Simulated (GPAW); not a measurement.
# V2N(OH)2 MXene monolayer in an electric field, part 2 of 2

How does V2N(OH)2 MXene monolayer screen a perpendicular field?

GPAW 26.7.0; GPAW, PAW setups; layer in a repeated cell with vacuum, relaxation of atoms and in-plane cell (the session's first sound run).

So far, dipole along the normal (e·Å): step 2 (relaxing the atoms) 4.0e-4; step 3 (the slab's potential) 1.7e-4; step 4 (field on) -0.112; step 5 (In a field) -0.0570.

**7. In a field (continued)**

The electrostatic potential energy of an electron (without an applied field's), less the Fermi level, planar mean oscillates, so the rows of the table below give means over windows of 1.4 Å about each position, cut where the curve ends. Its maxima inside the range that stand out by 2 % of the span (Å: eV): 8.3: -0.276, 9.4: -5.86, 10.8: -11.9, 11.6: -11.9, 13.0: -6.05, 14.1: -0.590. Its minima: 8.0: -1.34, 9.0: -11.1, 10.3: -17.8, 11.2: -17.1, 12.1: -17.9, 13.4: -11.3, 14.4: -1.68.

Electrostatic potential energy of an electron (without an applied field's), less the Fermi level, planar mean against z; means over each step:

z (Å), electrostatic potential energy of an electron (without an applied field's), less the Fermi level, planar mean (eV) and a bar from the least value:
```
     0.70        2.5 ##############################
     2.10        2.5 ##############################
     3.50        2.5 ##############################
     4.90        2.4 ##############################
     6.30        2.0 #############################
     7.70        0.0 ##########################
     9.10       -7.0 ##############
    10.50      -14.8 
    11.90      -14.9 
    13.30       -7.2 #############
    14.70       -0.4 #########################
    16.10        1.4 ############################
    17.50        1.8 #############################
    18.90        1.9 #############################
    20.30        1.9 #############################
    21.70        1.9 #############################
```

**8. Field on**

Contents of run.py:

```python
import json
import numpy as np
from ase import Atoms
from gpaw import GPAW, PW
from gpaw.external import ConstantElectricField

slab = Atoms(
    ['H', 'O', 'V', 'N', 'V', 'O', 'H'],
    positions=[
        [0.00000, 1.73630, 8.00000],
        [0.00000, 1.73630, 8.97535],
        [1.50368, 0.86815, 10.22593],
        [0.00000, -0.00000, 11.20446],
        [0.00000, 1.73630, 12.18299],
        [1.50368, 0.86815, 13.43357],
        [1.50368, 0.86815, 14.40891]],
    cell=[[3.00735, 0.0, 0.0], [-1.50368, 2.60445, 0.0], [0.0, 0.0, 22.4089]],
    pbc=[True, True, False],
    magmoms=[0.0, 0.0, 2.0, 0.0, 2.0, 0.0, 0.0])

slab.calc = GPAW(mode=PW(500), xc='PBE', kpts={'size': (12, 12, 1), 'gamma': True},
                 occupations={'name': 'fermi-dirac', 'width': 0.05}, nbands='160%',
                 convergence={'density': 1e-05}, maxiter=200,
                 poissonsolver={'dipolelayer': 'xy'},
                 external=ConstantElectricField(0.1, [0, 0, 1]),
                 symmetry={'tolerance': 1e-3}, txt='slab.txt')
result = {}
energy = slab.get_potential_energy()
fermi = slab.calc.get_fermi_level()
v = slab.calc.get_electrostatic_potential().mean((0, 1)) - fermi
n = slab.calc.get_pseudo_density().mean((0, 1))
L = slab.cell[2, 2]
z = np.arange(len(v)) * L / len(v)
low, high = slab.positions[:, 2].min(), slab.positions[:, 2].max()
below, above = np.interp([low - 5.8, high + 5.8], z, v)
slopes = [np.interp(x, z, np.gradient(v, z)) for x in (low - 5.8, high + 5.8)]
eps = np.array([[slab.calc.get_eigenvalues(k, s) for k in range(len(slab.calc.get_ibz_k_points()))]
                for s in range(slab.calc.get_number_of_spins())]) - fermi
top, bottom = eps[eps < 0].max(), eps[eps > 0].min()
dipole = slab.get_dipole_moment()[2]
print(f'energy {energy:.4f} eV, Fermi level {fermi:.4f} eV, dipole {dipole:.5f} e A')
print(f'potential 5.8 A off the faces, from the Fermi level: lower {below:.4f} eV, upper {above:.4f} eV')
print(f'slope of the potential there: lower {slopes[0]:.5f}, upper {slopes[1]:.5f} eV/A')
print(f'nearest levels on the mesh: {top:.4f} and {bottom:.4f} eV')
print('magnetic moment', round(slab.get_magnetic_moment(), 3))
result.update(energy=energy, fermi=fermi, dipole=dipole, below=below, above=above, slopes=slopes, edges=[top, bottom],
              z=z.tolist(), v=v.tolist(), n=n.tolist(), positions=slab.positions.tolist(),
              forces=slab.get_forces(apply_constraint=False).tolist(), moments=slab.get_magnetic_moments().tolist())
json.dump(result, open('result.json', 'w'))
```

The run is started by

```
$ OMP_NUM_THREADS=1 OPENBLAS_NUM_THREADS=1 python run.py
```

The job ended after 20 min (1 thread of Intel Xeon at 2.80GHz (Skylake/Cascade Lake), shared host; peak memory 0.79 GiB).

The dipole is now 0.0570 e Å, against 1.7e-4 in the run without a field.

**9. In a field**

run.py, as its differences from that of step 8:

```diff
@@ -24,3 +24,3 @@
                  poissonsolver={'dipolelayer': 'xy'},
-                 external=ConstantElectricField(0.1, [0, 0, 1]),
+                 external=ConstantElectricField(0.2, [0, 0, 1]),
                  symmetry={'tolerance': 1e-3}, txt='slab.txt')
```

Wall time 17 min (1 thread); peak memory 0.79 GiB.

The dipole is now 0.112 e Å, against 1.7e-4 in the run without a field.

**10. In a field**

run.py, as its differences from that of step 9:

```diff
@@ -24,3 +24,3 @@
                  poissonsolver={'dipolelayer': 'xy'},
-                 external=ConstantElectricField(0.2, [0, 0, 1]),
+                 external=ConstantElectricField(0.3, [0, 0, 1]),
                  symmetry={'tolerance': 1e-3}, txt='slab.txt')
```

Wall time 23 min (1 thread); peak memory 0.79 GiB.

The electrostatic potential energy of an electron (without an applied field's), less the Fermi level, planar mean oscillates, so the rows of the table below give means over windows of 1 Å about each position, cut where the curve ends. Its maxima inside the range that stand out by 2 % of the span (Å: eV): 0.6: 4.24, 8.3: 0.494, 9.4: -5.40, 10.8: -11.8, 11.6: -12.0, 13.0: -6.52, 14.1: -1.38. Its minima: 8.0: -0.483, 9.0: -10.5, 10.3: -17.6, 11.2: -17.1, 12.1: -18.2, 13.4: -11.9, 14.5: -2.58.

The electrostatic potential energy of an electron (without an applied field's), less the Fermi level, planar mean by z; means over each step:

| z (Å) | electrostatic potential energy of an electron (without an applied field's), less the Fermi level, planar mean (eV) |
| --- | --- |
| 0 | 3.51 |
| 1 | 4.24 |
| 2 | 4.23 |
| 3 | 4.21 |
| 4 | 4.15 |
| 5 | 3.99 |
| 6 | 3.58 |
| 7 | 2.57 |
| 8 | 0.274 |
| 9 | -6.64 |
| 10 | -13.2 |
| 11 | -14.1 |
| 12 | -15.3 |
| 13 | -9.37 |
| 14 | -3.83 |
| 15 | -0.917 |
| 16 | 0.0993 |
| 17 | 0.288 |
| 18 | 0.335 |
| 19 | 0.346 |
| 20 | 0.350 |
| 21 | 0.351 |
| 22 | 0.611 |

The dipole is now 0.168 e Å, against 1.7e-4 in the run without a field.

**11. The series**

The members are put on one axis.

This step: induced dipole against applied field (GPAW 26.7.0).

Table of dipole along the normal by field:

| field (V/Å) | dipole along the normal (e·Å) |
| --- | --- |
| -0.200 | -0.112 |
| -0.100 | -0.0570 |
| -0.050 | -0.0280 |
| 0.000 | 1.7e-4 |
| 0.050 | 0.0280 |
| 0.100 | 0.0570 |
| 0.200 | 0.112 |
| 0.300 | 0.168 |

**12. Summary of results**

| Quantity | Value |
| --- | --- |
| work function, upper and lower face | 2.180 and 2.186 eV |
| dipole along the normal | 1.7e-4 e Å, near the numerical noise |
| induced dipole per field | 0.562 e Å per V/Å |
| out-of-plane polarisability per area, α/(ε0 A) | 13.0 Å |

**Reading.** The field induces 0.562 e Å per V/Å, a polarisable thickness α/(ε0 A) of 13.0 Å beside 6.41 Å between the outermost nuclei. A perfect conductor would give the distance between its two image planes; a dielectric of thickness t gives t(1 - 1/ε). The induced dipole is linear in the field over this range. One magnetic start was tried; another order may lie lower. The layer's cell and atoms come from the relaxation; spin-orbit coupling and temperature are left out.

[Logs are printed without paths, hosts, clocks, repeated set-up lines and the standing remarks that a program may print on its own settings, such as how far it seeks lower states.]

[Hosts, paths, dates, database ids (printed as entryN), source tags and the programs' standing remarks are cut or masked in the printed files.]
